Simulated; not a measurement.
# N on Ta(100): change of the work function, part 3 of 5

Aim: the work function of Ta(100) at several coverages of N (hollow site), and the dipole that each adsorbate carries.

Plane-wave DFT, PBE, built-in PAW (the session's first sound run).

So far, work function, upper face (eV): step 2 (the clean slab) 3.77; step 3 (21 atoms, coverage 0.25 ML, cell 2x2) 3.61.

**4. Adsorbate added, k-mesh 5×5×1, coverage 0.5 ML**

System of this step: Ta10N (N/Ta(100)). The cell holds 22 atoms: 20 Ta and 2 N. Cell: a = 6.620 Å, b = 6.620 Å, c = 25.030 Å, α = 90.0°, β = 90.0°, γ = 90.0°. Vacuum lies along c.

Another coverage, to see how the dipoles act on each other as their distance changes.

input.yaml reads:

```yaml
crystal:
  lattice:
    - [6.62, 0.0, 0.0]
    - [0.0, 6.62, 0.0]
    - [0.0, 0.0, 25.0297519219]
  atoms:
    - { symbol: Ta, position: [0.0, 0.0, 0.3595720816] }
    - { symbol: Ta, position: [0.25, 0.25, 0.4256933921] }
    - { symbol: Ta, position: [0.0, 0.0, 0.4923408585] }
    - { symbol: Ta, position: [0.25, 0.25, 0.5598313407] }
    - { symbol: Ta, position: [0.0, 0.0, 0.6174752426] }
    - { symbol: Ta, position: [0.0, 0.5, 0.3595720816] }
    - { symbol: Ta, position: [0.25, 0.75, 0.4256933921] }
    - { symbol: Ta, position: [0.0, 0.5, 0.4923408585] }
    - { symbol: Ta, position: [0.25, 0.75, 0.5598313407] }
    - { symbol: Ta, position: [0.0, 0.5, 0.6174752426] }
    - { symbol: Ta, position: [0.5, 0.0, 0.3595720816] }
    - { symbol: Ta, position: [0.75, 0.25, 0.4256933921] }
    - { symbol: Ta, position: [0.5, 0.0, 0.4923408585] }
    - { symbol: Ta, position: [0.75, 0.25, 0.5598313407] }
    - { symbol: Ta, position: [0.5, 0.0, 0.6174752426] }
    - { symbol: Ta, position: [0.5, 0.5, 0.3595720816] }
    - { symbol: Ta, position: [0.75, 0.75, 0.4256933921] }
    - { symbol: Ta, position: [0.5, 0.5, 0.4923408585] }
    - { symbol: Ta, position: [0.75, 0.75, 0.5598313407] }
    - { symbol: Ta, position: [0.5, 0.5, 0.6174752426] }
    - { symbol: "N", position: [0.25, 0.25, 0.6404279184] }
    - { symbol: "N", position: [0.75, 0.75, 0.6404279184] }
kpoints:
  mp_grid: { grid: [5, 5, 1] }
hamiltonian:
  xc: pbe
scf:
  occupations: { method: fermi_dirac, width: 0.1 }
  convergence: { dr2_threshold: 1.0e-08 }
efield:
  axis: 3
  dipole_correction: true
  ramp_position: 0.97
  ramp_width: 0.06
relax:
  f_tol: 0.02
  max_steps: 60
  constraints: [{ sites: [0, 1, 5, 6, 10, 11, 15, 16] }]
output:
  bader: true
  dos: { projected: true, e_range: [-8, 4] }
  write_potential: true
  write_density: true
  volumetric_format: npy
```

Run with:

```bash
$ dft run input.yaml --threads 4 --pin off --max-ram 12288MiB --backend cpu --events-out ev --progress --plain --runs-dir out
```

Numbers of over 12 decimals in the logs are rounded to 6 here.

The log of the run:

```text
[...]
Crystal: 22 atoms, lattice volume = 1096.914 Å³
Basis set: ecut = 420 eV, 21419 PW (Γ), exchange–correlation on 90×90×360 points (8 copies of the dense FFT grid, shifted against one another)
Bands: 162, of which v1, the nominal top of the filled ones, is band 135 counted from 1 (134 counted from 0)
Symmetry: 16 space group operations
[...]
k-points: 6 of 25
[...]
SCF iter   1: F=—  HF=-199403.136855 eV  |F-HF|=—  |Δ(HF+E_count)|=         —  Δρ=5.42e-3  dr2=3.03e0  ethr=1.77e-3  p=-0.016 e·Å  D=-2.57e-3 V/Å  ΔV_dip=0.06 eV  dr2_dipole=1.61e-1  V_vac-E_F(+/−)=4.10/4.04 eV  ⟨swp⟩=12.3  Hψ=4865  notcnv=0
[...]
SCF iter   9: F=-199402.998833 eV  HF=-199402.998833 eV  |F-HF|=1.69e-8  |Δ(HF+E_count)|=   4.30e-8  Δρ=7.13e-7  dr2=9.97e-9  ethr=3.70e-12  p=0.018 e·Å  D=2.90e-3 V/Å  ΔV_dip=-0.07 eV  dr2_dipole=4.94e-10  V_vac-E_F(+/−)=3.91/3.98 eV  ⟨swp⟩=10.5  Hψ=7820  notcnv=0
SCF 1 converged in 9 iterations: F = -199402.998833 eV  dr2 = 9.97e-9
[...]
relax step   1: F+E_penalty+E_count = -199402.99883350 eV  Δ(F+E_penalty+E_count) = +0.000e0 eV  max|allowed force component| = 4.404e0 eV/Å  Δτ_max = 0.0000 Å  (9 SCF iters, accepted)
[...]
SCF iter  10: F=-199404.069687 eV  HF=-199404.069687 eV  |F-HF|=1.51e-9  |Δ(HF+E_count)|=   5.69e-8  Δρ=2.60e-7  dr2=1.06e-9  ethr=3.70e-12  p=0.098 e·Å  D=1.62e-2 V/Å  ΔV_dip=-0.41 eV  dr2_dipole=1.58e-11  V_vac-E_F(+/−)=3.56/3.96 eV  ⟨swp⟩=11.7  Hψ=7234  notcnv=0
SCF 2 converged in 10 iterations: F = -199404.069687 eV  dr2 = 1.06e-9
[...]
relax step   2: F+E_penalty+E_count = -199404.06968735 eV  Δ(F+E_penalty+E_count) = -1.071e0 eV  max|allowed force component| = 8.023e-1 eV/Å  Δτ_max = 0.1948 Å  (10 SCF iters, accepted)
SCF iter   1: F=—  HF=-199404.238575 eV  |F-HF|=—  |Δ(HF+E_count)|=         —  Δρ=3.14e-3  dr2=9.61e-1  ethr=2.04e-3  p=0.098 e·Å  D=1.62e-2 V/Å  ΔV_dip=-0.41 eV  dr2_dipole=1.89e-1  V_vac-E_F(+/−)=3.56/3.97 eV  ⟨swp⟩=4.3  Hψ=1884  notcnv=0
[...]
SCF iter   9: F=-199404.193046 eV  HF=-199404.193046 eV  |F-HF|=2.07e-9  |Δ(HF+E_count)|=   2.64e-8  Δρ=2.36e-7  dr2=1.62e-9  ethr=3.70e-12  p=0.079 e·Å  D=1.30e-2 V/Å  ΔV_dip=-0.33 eV  dr2_dipole=3.27e-10  V_vac-E_F(+/−)=3.64/3.97 eV  ⟨swp⟩=9.8  Hψ=6307  notcnv=0
SCF 3 converged in 9 iterations: F = -199404.193046 eV  dr2 = 1.62e-9
relax step   3: F+E_penalty+E_count = -199404.19304593 eV  Δ(F+E_penalty+E_count) = -1.234e-1 eV  max|allowed force component| = 3.424e-1 eV/Å  Δτ_max = 0.0690 Å  (9 SCF iters, accepted)
[...]
relax step   4: F+E_penalty+E_count = -199404.20084970 eV  Δ(F+E_penalty+E_count) = -7.804e-3 eV  max|allowed force component| = 5.938e-2 eV/Å  Δτ_max = 0.0192 Å  (7 SCF iters, accepted)
SCF iter   1: F=—  HF=-199404.201679 eV  |F-HF|=—  |Δ(HF+E_count)|=         —  Δρ=2.11e-4  dr2=3.14e-3  ethr=3.85e-6  p=0.072 e·Å  D=1.19e-2 V/Å  ΔV_dip=-0.30 eV  dr2_dipole=2.48e-4  V_vac-E_F(+/−)=3.67/3.97 eV  ⟨swp⟩=2.0  Hψ=1505  notcnv=0
[...]
SCF iter   6: F=-199404.201181 eV  HF=-199404.201181 eV  |F-HF|=3.81e-8  |Δ(HF+E_count)|=   2.75e-7  Δρ=7.29e-7  dr2=5.88e-9  ethr=3.70e-12  p=0.074 e·Å  D=1.22e-2 V/Å  ΔV_dip=-0.31 eV  dr2_dipole=4.07e-13  V_vac-E_F(+/−)=3.66/3.97 eV  ⟨swp⟩=10.0  Hψ=7768  notcnv=0
SCF 5 converged in 6 iterations: F = -199404.201181 eV  dr2 = 5.88e-9
relax step   5: F+E_penalty+E_count = -199404.20118065 eV  Δ(F+E_penalty+E_count) = -3.309e-4 eV  max|allowed force component| = 8.293e-3 eV/Å  Δτ_max = 0.0036 Å  (6 SCF iters, accepted)
[...]
SCF converged after 6 iterations
Free energy (F): -199404.201181 eV
[...]
Internal energy: -199403.570930 eV  (E = F + TS)
E sigma→0 (E₀):  -199403.886055 eV
Entropy (-TS):   -0.630251 eV (-28.648 meV/atom)
Fermi energy:    3.952975 eV
Dipole field:    D = 0.012194 V/Å  (p = 0.073918 e·Å, saw-weighted, corrected)
Work function:   Φ+ = 3.6635 eV   Φ− = 3.9687 eV
[...]
--- Forces (eV/Å), atoms counted from 1 ---
  atom   1  Ta     0.00000000     0.00000000     1.35689126
  atom   2  Ta    -0.00000000    -0.00000000    -1.10982411
  atom   3  Ta     0.00000000     0.00000000     0.00249391
  atom   4  Ta     0.00000000     0.00000000     0.00331738
  atom   5  Ta    -0.00000000     0.00000000    -0.00095328
  atom   6  Ta     0.00000000    -0.00000000     1.35689126
  atom   7  Ta     0.00000000     0.00000000    -1.60134885
  atom   8  Ta     0.00000000    -0.00000000     0.00249391
  atom   9  Ta    -0.00000000    -0.00000000    -0.00829296
  atom  10  Ta     0.00000000    -0.00000000    -0.00095328
  atom  11  Ta     0.00000000    -0.00000000     1.35689126
  atom  12  Ta     0.00000000    -0.00000000    -1.60134885
  atom  13  Ta     0.00000000    -0.00000000     0.00249391
  atom  14  Ta    -0.00000000    -0.00000000    -0.00829296
  atom  15  Ta    -0.00000000    -0.00000000    -0.00095328
  atom  16  Ta     0.00000000     0.00000000     1.35689126
  atom  17  Ta     0.00000000     0.00000000    -1.10982411
  atom  18  Ta     0.00000000     0.00000000     0.00249391
  atom  19  Ta     0.00000000     0.00000000     0.00331738
  atom  20  Ta    -0.00000000     0.00000000    -0.00095328
  atom  21  N     -0.00000000     0.00000000    -0.00073090
  atom  22  N     -0.00000000    -0.00000000    -0.00073090
  max |Σ_I F_I| component: 3.13e-5 eV/Å
--- Band table (eV; the first three rows and the last of 6) ---
  k-point 0: bands = [... 131 lower, 4.0394, 4.1054, 4.4504, 4.4504, 4.4528, 4.4792, 4.4792, 4.5445, ... 23 higher]
  k-point 1: bands = [... 131 lower, 3.8367, 4.0071, 4.0811, 4.2267, 4.2814, 4.3973, 4.4509, 4.4711, ... 23 higher]
  k-point 2: bands = [... 131 lower, 3.6355, 3.6451, 3.7718, 3.9075, 4.0189, 4.0247, 4.0880, 4.3071, ... 23 higher]
  k-point 5: bands = [... 131 lower, 3.2278, 3.2478, 3.2706, 3.3099, 3.3459, 3.7446, 3.8887, 4.2713, ... 23 higher]
--- Relaxed structure (5 steps of the walk, 5 accepted, 0 SCFs on fresh bases) ---
  F+E_penalty+E_count = -199404.20118065 eV   max|allowed force component| = 8.293e-3 eV/Å
  atoms:
    - { symbol: Ta, position: [0.0, 0.0, 0.359572] }
    - { symbol: Ta, position: [0.250000, 0.250000, 0.4256933921] }
    - { symbol: Ta, position: [0, 0, 0.491396] }
    - { symbol: Ta, position: [0.250000, 0.250000, 0.554040] }
    - { symbol: Ta, position: [0, 0, 0.623342] }
    - { symbol: Ta, position: [0.0, 0.500000, 0.359572] }
    - { symbol: Ta, position: [0.250000, 0.750000, 0.4256933921] }
    - { symbol: Ta, position: [0, 0.500000, 0.491396] }
    - { symbol: Ta, position: [0.250000, 0.750000, 0.562084] }
    - { symbol: Ta, position: [0, 0.500000, 0.623342] }
    - { symbol: Ta, position: [0.500000, 0.0, 0.359572] }
    - { symbol: Ta, position: [0.750000, 0.250000, 0.4256933921] }
    - { symbol: Ta, position: [0.500000, 0, 0.491396] }
    - { symbol: Ta, position: [0.750000, 0.250000, 0.562084] }
    - { symbol: Ta, position: [0.500000, 0, 0.623342] }
    - { symbol: Ta, position: [0.500000, 0.500000, 0.359572] }
    - { symbol: Ta, position: [0.750000, 0.750000, 0.4256933921] }
    - { symbol: Ta, position: [0.500000, 0.500000, 0.491396] }
    - { symbol: Ta, position: [0.750000, 0.750000, 0.554040] }
    - { symbol: Ta, position: [0.500000, 0.500000, 0.623342] }
    - { symbol: N, position: [0.250000, 0.250000, 0.640132] }
    - { symbol: N, position: [0.750000, 0.750000, 0.640132] }
--- Bader charges: 22 sites ---
  site symbol  charge [e]  shift [e]
     0     Ta     -0.1332     0.0000
     1     Ta      0.1217     0.0000
     2     Ta      0.1020     0.0000
     3     Ta      0.4343     0.0000
     4     Ta      0.5413     0.0015
     5     Ta     -0.1333     0.0000
     6     Ta      0.0151     0.0000
     7     Ta      0.1020     0.0000
     8     Ta      0.0659     0.0000
     9     Ta      0.5413     0.0015
    10     Ta     -0.1332     0.0000
    11     Ta      0.0151     0.0000
    12     Ta      0.1020     0.0000
    13     Ta      0.0659     0.0000
    14     Ta      0.5413     0.0015
    15     Ta     -0.1333     0.0000
    16     Ta      0.1216     0.0000
    17     Ta      0.1020     0.0000
    18     Ta      0.4343     0.0000
    19     Ta      0.5412     0.0015
    20      N     -1.6569     0.0030
    21      N     -1.6569     0.0030
  estimated error of the sums over rays = 9.8e-4 e
```

Elapsed: 3.8 min, on 4 threads of Arm Neoverse V2, shared host; peak memory 3.8 GiB.

The steps of the relaxation:

```tsv
step	energy less that of the first step (eV)	largest force component (eV/Å)
1	0.0000	4.4038
2	-1.0709	0.8023
3	-1.1942	0.3424
4	-1.2020	0.0594
5	-1.2023	0.0083
```

Forces are held to the 16 operations that the run works with; a distortion that breaks them can't arise in this run.

The atoms that moved most (Å):

```tsv
atom	dx	dy	dz	length
Ta5	0.000	0.000	0.147	0.147
Ta10	0.000	0.000	0.147	0.147
Ta15	0.000	0.000	0.147	0.147
Ta20	0.000	0.000	0.147	0.147
Ta19	0.000	0.000	-0.145	0.145
Ta4	0.000	0.000	-0.145	0.145
Ta9	0.000	0.000	0.056	0.056
Ta14	0.000	0.000	0.056	0.056
```

The relaxed structure:

```cif
data_structure
_symmetry_space_group_name_H-M 'P 1'
_symmetry_Int_Tables_number 1
_cell_length_a 6.6200
_cell_length_b 6.6200
_cell_length_c 25.0298
_cell_angle_alpha 90.000
_cell_angle_beta 90.000
_cell_angle_gamma 90.000
_cell_volume 1096.91
loop_
_atom_site_label
_atom_site_type_symbol
_atom_site_fract_x
_atom_site_fract_y
_atom_site_fract_z
_atom_site_occupancy
Ta1 Ta 0.00000 0.00000 0.35957 1
Ta2 Ta 0.25000 0.25000 0.42569 1
Ta3 Ta 0.00000 0.00000 0.49140 1
Ta4 Ta 0.25000 0.25000 0.55404 1
Ta5 Ta 0.00000 0.00000 0.62334 1
Ta6 Ta 0.00000 0.50000 0.35957 1
Ta7 Ta 0.25000 0.75000 0.42569 1
Ta8 Ta 0.00000 0.50000 0.49140 1
Ta9 Ta 0.25000 0.75000 0.56208 1
Ta10 Ta 0.00000 0.50000 0.62334 1
Ta11 Ta 0.50000 0.00000 0.35957 1
Ta12 Ta 0.75000 0.25000 0.42569 1
Ta13 Ta 0.50000 0.00000 0.49140 1
Ta14 Ta 0.75000 0.25000 0.56208 1
Ta15 Ta 0.50000 0.00000 0.62334 1
Ta16 Ta 0.50000 0.50000 0.35957 1
Ta17 Ta 0.75000 0.75000 0.42569 1
Ta18 Ta 0.50000 0.50000 0.49140 1
Ta19 Ta 0.75000 0.75000 0.55404 1
Ta20 Ta 0.50000 0.50000 0.62334 1
N21 N 0.25000 0.25000 0.64013 1
N22 N 0.75000 0.75000 0.64013 1
```

Numbers from this step:

| Item | Value |
| --- | --- |
| energy at zero smearing | -199403.8861 eV |
| work function, upper face | 3.663 eV |
| work function, lower face | 3.969 eV |
| dipole along the normal | 0.07392 e·Å |
| step between the vacuum levels | -0.3052 eV |

The density of states has structure finer than the step of the table below, so its rows give means over 0.25 eV, whole bins alone (the curve runs from -8 to 1.98 eV). Peaks (eV: height): -2.500: 56.6, -2.050: 62.8, -1.980: 92.7, -1.320: 46.6, -1.230: 54.3, 0.480: 48.5, 1.800: 54.1.

Table of density of states by energy, zero at the Fermi level; means over each step:

```tsv
energy (eV)	density of states (states/eV a cell)
-7.50	0
-7.25	0.722
-7.00	1.34
-6.75	1.38
-6.50	2.48
-6.25	1.13
-6.00	0.652
-5.75	8.50
-5.50	10.3
-5.25	4.98
-5.00	4.52
-4.75	6.15
-4.50	11.1
-4.25	14.3
-4.00	13.1
-3.75	17.8
-3.50	16.0
-3.25	15.8
-3.00	17.9
-2.75	15.1
-2.50	20.7
-2.25	14.1
-2.00	36.5
-1.75	18.1
-1.50	28.2
-1.25	36.6
-1.00	24.9
-0.75	26.4
-0.50	27.5
-0.25	24.5
0.00	17.6
0.25	18.2
0.50	35.0
0.75	18.6
1.00	10.3
1.25	12.1
1.50	18.5
1.75	30.1
```

Projected DOS per atom over height of the atomic layer and energy from the Fermi level. Layers: Ta4 Ta4 Ta4 Ta4 Ta4N2 from below.

Ten even steps from '0' (0.00 states/eV) to '9' (2.83 states/eV), each cell a mean:
```
52324
41112
52111
93223
42222
53543
54532
55553
44343
13132
23221
33321
22222
11123
11111
00001
00012
00001
00000
00000
00000
00000
```
Columns: height of the atomic layer (Å) from 9 to 15.7; rows upwards: energy from the Fermi level (eV) from -7.96 to 1.95.

The relaxation took 5 steps and lowered the energy by 1.2 eV; the largest force on the free atoms ends at 0.0083 eV/Å.

The covered face has 3.66 eV, -0.10 eV against the clean one; the bare back face has moved by +0.00 eV, a measure of how thin the slab is.

**5. The covered slab, k-mesh 9×9×1, coverage 1 ML**

System of this step: Ta5N (N/Ta(100)). The cell holds 6 atoms: 5 Ta and 1 N. Cell: a = 3.310 Å, b = 3.310 Å, c = 25.030 Å, α = 90.0°, β = 90.0°, γ = 90.0°. Vacuum lies along c.

Another coverage, to see how the dipoles act on each other as their distance changes.

input.yaml, the sections that differ from step 4:

```yaml
crystal:
  lattice:
    - [3.31, 0.0, 0.0]
    - [0.0, 3.31, 0.0]
    - [0.0, 0.0, 25.0297519219]
  atoms:
    - { symbol: Ta, position: [0.0, 0.0, 0.3595720816] }
    - { symbol: Ta, position: [0.5, 0.5, 0.4256933921] }
    - { symbol: Ta, position: [0.0, 0.0, 0.4923408585] }
    - { symbol: Ta, position: [0.5, 0.5, 0.5598313407] }
    - { symbol: Ta, position: [0.0, 0.0, 0.6174752426] }
    - { symbol: "N", position: [0.5, 0.5, 0.6404279184] }
kpoints:
  mp_grid: { grid: [9, 9, 1] }
relax:
  f_tol: 0.02
  max_steps: 60
  constraints: [{ sites: [0, 1] }]
output:
  bader: true
  write_potential: true
  write_density: true
  volumetric_format: npy
# hamiltonian, scf, efield: as in step 4
```

The log of the run:

```text
[...]
Crystal: 6 atoms, lattice volume = 274.228 Å³
Basis set: ecut = 420 eV, 5395 PW (Γ), exchange–correlation on 48×48×360 points (8 copies of the dense FFT grid, shifted against one another)
Bands: 42, of which v1, the nominal top of the filled ones, is band 35 counted from 1 (34 counted from 0)
Symmetry: 8 space group operations
[...]
- { symbol: Ta, position: [0, 0.0, 0.627109] }
    - { symbol: N, position: [0.500000, 0.500000, 0.641661] }
--- Bader charges: 6 sites ---
  site symbol  charge [e]  shift [e]
     0     Ta     -0.1359     0.0000
     1     Ta      0.0793     0.0000
     2     Ta      0.0833     0.0000
     3     Ta      0.4580     0.0000
     4     Ta      1.1631     0.0030
     5      N     -1.6479     0.0030
  estimated error of the sums over rays = 6.8e-4 e
[key lines of the parts left out:]
SCF converged after 7 iterations
Free energy (F): -50044.163331 eV
Fermi energy:    4.183226 eV
Dipole field:    D = 0.016968 V/Å  (p = 0.025715 e·Å, saw-weighted, corrected)
Work function:   Φ+ = 3.5436 eV   Φ− = 3.9683 eV
```

Elapsed: 30 s, on 4 threads; peak memory 0.62 GiB; 2 min of CPU time.

Relaxation path:

```tsv
step	energy less that of the first step (eV)	largest force component (eV/Å)
1	0.0000	4.8163
2	-0.7821	0.4857
3	-0.7967	0.1424
4	-0.7979	0.0092
```

The run keeps the 8 symmetry operations that it works with, so distortions that break them were not tested.

The atoms that moved most (Å):

```tsv
atom	dx	dy	dz	length
Ta5	0.000	0.000	0.241	0.241
Ta4	0.000	0.000	-0.107	0.107
Ta3	0.000	0.000	-0.052	0.052
N6	0.000	0.000	0.031	0.031
```

Final coordinates:

```xyz
6
Lattice="3.3100 0.0000 0.0000 0.0000 3.3100 0.0000 0.0000 0.0000 25.0298" Properties=species:S:1:pos:R:3
Ta    0.0000    0.0000    9.0000
Ta    1.6550    1.6550   10.6550
Ta    0.0000    0.0000   12.2708
Ta    1.6550    1.6550   13.9056
Ta    0.0000    0.0000   15.6964
N     1.6550    1.6550   16.0606
```

The relaxation took 4 steps and lowered the energy by 0.80 eV; the largest force on the free atoms ends at 0.0092 eV/Å.

The covered face has 3.54 eV, -0.22 eV against the clean one; the bare back face has moved by +0.00 eV, a measure of how thin the slab is.

**6. Work function against coverage**

This step: plane-wave DFT, PBE, built-in PAW; work function against coverage.

The runs are now put side by side.

This step gave:

| Property | Result |
| --- | --- |
| work function of the clean face | 3.765 eV |
| largest change of the work function | -0.2219 eV |

Table of work function of the covered face by coverage:

```tsv
coverage (adsorbates/nm²)	work function of the covered face (eV)
0.00	3.77
2.28	3.61
4.56	3.66
9.13	3.54
```

The dipole per adsorbate comes from the change of the cell's dipole. Coverage, by row:

```tsv
coverage (1/nm²)	coverage (ML)	work function (eV)	change (eV)	dipole per adsorbate, positive end outwards (debye)	mean height of the added atoms over the highest substrate atom (Å)
2.282	0.25	3.609	-0.156	0.183	0.4569
4.564	0.5	3.663	-0.102	0.062	0.4202
9.127	1	3.544	-0.2219	0.066	0.3643
```

(Continued in part 4 of 5.)

[Logs are printed without paths, hosts, clocks, repeated set-up lines and the standing remarks that a program may print on its own settings, such as how far it seeks lower states.]

[Hosts, paths, dates, database ids (printed as entryN), source tags and the programs' standing remarks are cut or masked in the printed files.]

[Maps of the electrostatic potential energy from the program leave out the sawtooth potential of an applied field or a dipole correction, so their vacuum need not be flat; planar profiles and work functions include it.]

[The density of states shown here was stored with 400 of the rows of the run's finer table, so its peaks can read low, often by over a quarter, or be missed, and its means over a window can be off by a tenth or more.]
